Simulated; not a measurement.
# SnI2 (1T monolayer): converging the G0W0 gap, part 2 of 2

Wanted: a G0W0 gap for SnI2 (1T monolayer) that is converged in bands and cutoff, or an estimate of the limit.

G0W0 on PBE, plane waves, PAW. Known limits of the many-body steps: not at the basis limit; coarse mesh for a sheet; no spin-orbit coupling.

So far. Step 5 (2669 empty bands, screening to 165 eV): Against the run with 6×6×1 mesh, 1453 empty bands, screening to 110 eV, the gap moves by +0.05 eV.

**6. Changing the k mesh: 3×3×1 mesh, 675 empty bands, screening to 66 eV**

Only the mesh changes. It samples the long-range screening, which converges on its own terms. Bands and cutoff differ from the step before, so it is read against an earlier run that matches them.

input.yaml

```yaml
crystal:
  lattice:
    - [4.575192308, 0.0, 0.0]
    - [-2.287596154, 3.962232766, 0.0]
    - [0.0, 0.0, 30.6]
  atoms:
    - { symbol: Sn, position: [0.0, 0.0, 0.5] }
    - { symbol: I, position: [0.3333333333, 0.6666666667, 0.5603230293] }
    - { symbol: I, position: [0.6666666667, 0.3333333333, 0.4396769707] }
  periodic: [true, true, false]
kpoints:
  mp_grid: { grid: [3, 3, 1] }
hamiltonian:
  xc: pbe
scf:
  occupations: { method: fixed }
gw:
  n_empty_bands: 675
  ecut_chi: 66.0
  qp_bands: [v2, c2]
  qp_kpoints: band_edges
  screening: { model: contour_deformation }
```

Run with:

```
$ dft run input.yaml --threads 3 --pin off --max-ram 92160MiB --backend cuda --events-out ev --progress --plain --runs-dir out --devices 1 --max-vram 13GiB
```

Numbers of over 12 decimals in the logs are rounded to 6 here.

What it wrote:

```text
GPUs: using 1 of 1 available (devices: 1).
[...]
GPU FFT provider: cuFFT
GPU libraries: cuBLAS 13.8.2, cuFFT 12.4.0, cuSOLVER 12.3.4
Crystal: 3 atoms, lattice volume = 554.716 Å³
Basis set: ecut = 420 eV, 10873 PW (Γ)
Bands: 29, of which v1, the nominal top of the filled ones, is band 24 counted from 1 (23 counted from 0)
Symmetry: 12 space group operations
[...]
k-points: 3 of 9
[...]
1    25     -3.2188    -7.7288    -3.1751   -11.4746  0.7655    -2.6402    -2.6482  root
     1    26     -2.5025    -8.7173    -3.3213   -12.7051  0.7525    -1.8241    -1.8361  root
     2    23     -7.2809   -16.6708     2.0868   -13.7689  0.7218    -8.1200    -8.0960  root
     2    24     -6.1110   -16.4457     1.2288   -14.5259  0.7461    -6.8147    -6.8019  root
     2    25     -2.4771    -8.3723    -3.2630   -12.2724  0.7569    -1.8292    -1.8402  root
     2    26     -2.4771    -8.3723    -3.2630   -12.2724  0.7569    -1.8292    -1.8402  root
[key lines of the parts left out:]
SCF converged after 6 iterations
Free energy (F): -21051.626112 eV
Fermi energy:    -6.111020 eV
```

The job ended after 16 s (1 × NVIDIA H100 80GB HBM3 (shared by 6 runs) with 3 threads of AMD EPYC 7R13 (Zen 3), shared host; peak memory 1.9 GiB).

This step gave:

* bands summed: 699
* plane waves in the screening matrix: 611
* G0W0 gap on the mesh: 3.376 eV
* k of the valence top: 0.3333, 0.3333, 0
* k of the conduction bottom: 0, 0, 0
* starting gap on the mesh: 2.157 eV
* least direct G0W0 gap on the computed points: 3.689 eV

Against the run with 6×6×1 mesh, 675 empty bands, screening to 66 eV, the gap moves by +0.03 eV, while the start moved by +0.08 eV. A band edge is found at another k point on this mesh.

**7. Changing the k mesh: 9×9×1 mesh, 675 empty bands, screening to 66 eV**

input.yaml: that of step 6 with these lines changed.

```diff
@@ -11,3 +11,3 @@
 kpoints:
-  mp_grid: { grid: [3, 3, 1] }
+  mp_grid: { grid: [9, 9, 1] }
 hamiltonian:
```

What it wrote:

```text
GPUs: using 1 of 1 available (devices: 1).
[...]
GPU FFT provider: cuFFT
GPU libraries: cuBLAS 13.8.2, cuFFT 12.4.0, cuSOLVER 12.3.4
Crystal: 3 atoms, lattice volume = 554.716 Å³
Basis set: ecut = 420 eV, 10873 PW (Γ)
Bands: 29, of which v1, the nominal top of the filled ones, is band 24 counted from 1 (23 counted from 0)
Symmetry: 12 space group operations
[...]
k-points: 12 of 81
[...]
2    26     -2.7156    -8.5563    -3.2485   -12.4939  0.7577    -2.0143    -2.0264  root
[...]
11    23     -7.2839   -16.7341     2.0937   -13.7694  0.7213    -8.1836    -8.1549  root
    11    24     -6.1173   -16.4610     1.1825   -14.5254  0.7483    -6.8854    -6.8703  root
    11    25     -2.4820    -8.3475    -3.2252   -12.2719  0.7597    -1.7699    -1.7829  root
    11    26     -2.4820    -8.3475    -3.2252   -12.2719  0.7597    -1.7699    -1.7829  root
[key lines of the parts left out:]
SCF converged after 6 iterations
Free energy (F): -21051.621043 eV
Fermi energy:    -6.004242 eV
```

Wall time 2.7 min (1 × NVIDIA H100 80GB HBM3 (shared by 6 runs) with 3 threads); peak memory 4 GiB; 5.1 min of CPU time.

Numbers from this step:

| Property | Result |
| --- | --- |
| bands summed | 699 |
| plane waves in the screening matrix | 611 |
| G0W0 gap on the mesh | 3.322 eV |
| k of the valence top | 0.1111, 0.1111, 0 |
| k of the conduction bottom | 0, 0, 0 |
| starting gap on the mesh | 2.047 eV |
| least direct G0W0 gap on the computed points | 3.761 eV |

Against the run with 3×3×1 mesh, 675 empty bands, screening to 66 eV, the gap moves by −0.05 eV, while the start moved by −0.11 eV. A band edge is found at another k point on this mesh.

**8. Convergence and cost**

Times are wall times on 1 × NVIDIA H100 80GB HBM3 (shared by 6 runs) with 3 threads of AMD EPYC 7R13 (Zen 3), shared host, good to a factor of about two.

```csv
mesh,files,frequency,bands summed,cutoff (eV),start (eV),G0W0 (eV),time,host memory (GiB)
6×6×1,default PAW,contour deformation,262,33,2.075,3.179,28 s,1.6
6×6×1,default PAW,contour deformation,699,66,2.075,3.348,62 s,2.7
6×6×1,default PAW,contour deformation,1477,110,2.075,3.444,2 min,5.6
6×6×1,default PAW,contour deformation,2693,165,2.075,3.493,5.6 min,13
3×3×1,default PAW,contour deformation,699,66,2.157,3.376,16 s,1.9
9×9×1,default PAW,contour deformation,699,66,2.047,3.322,2.7 min,4.0
```

The parts of the quasiparticle energy at the two band edges (eV; QP = start + Σx + Σc − Vxc):

```csv
run,edge,start,Σx,Σc,Vxc,Z,QP
262 bands,valence top,-6.04,-16.64,1.48,-14.82,0.76,-6.38
262 bands,conduction bottom,-3.96,-7.13,-2.85,-10.73,0.78,-3.20
699 bands,valence top,-6.04,-16.64,1.10,-14.82,0.75,-6.75
699 bands,conduction bottom,-3.96,-7.13,-3.05,-10.73,0.78,-3.41
1477 bands,valence top,-6.04,-16.64,0.87,-14.82,0.75,-6.99
1477 bands,conduction bottom,-3.96,-7.13,-3.19,-10.73,0.78,-3.54
2693 bands,valence top,-6.03,-16.64,0.76,-14.79,0.75,-7.13
2693 bands,conduction bottom,-3.96,-7.13,-3.28,-10.73,0.78,-3.63
```

**9. What came out**

| Item | Value |
| --- | --- |
| 262 bands, 33 eV | 3.179 eV |
| 699 bands, 66 eV | 3.348 eV |
| 1477 bands, 110 eV | 3.444 eV |
| 2693 bands, 165 eV | 3.493 eV |
| mesh and start | 6×6×1, PBE |

From 262 to 2693 bands the gap moves by +0.31 eV while the time grows 12-fold. The states at the edges change along the series or lie close to crossing, so no limit is drawn from it. On the 3×3×1 mesh in place of 6×6×1 the gap differs by +0.03 eV, of which +0.08 eV is already in the start. On the 9×9×1 mesh in place of 6×6×1 the gap differs by −0.03 eV, of which −0.03 eV is already in the start. The mesh in the plane is coarse for a sheet; gap and any exciton binding can still move on denser ones. The many-body steps are scalar-relativistic: spin-orbit coupling is not in them.

[Paths, hosts, dates, memory and timing lines, banners, echoed tables and standing remarks are left out of the program output.]

[Logs are printed without paths, hosts, clocks, repeated set-up lines and the standing remarks that a program may print on its own settings, such as how far it seeks lower states.]

[Runs of the session that timed out or met a known fault of the program may be left out.]

[Cells called generated may have been cut or substituted from an entry of the Crystallography Open Database or the Materials Project.]

[Hosts, paths, dates, database ids (printed as entryN), source tags and the programs' standing remarks are cut or masked in the printed files.]
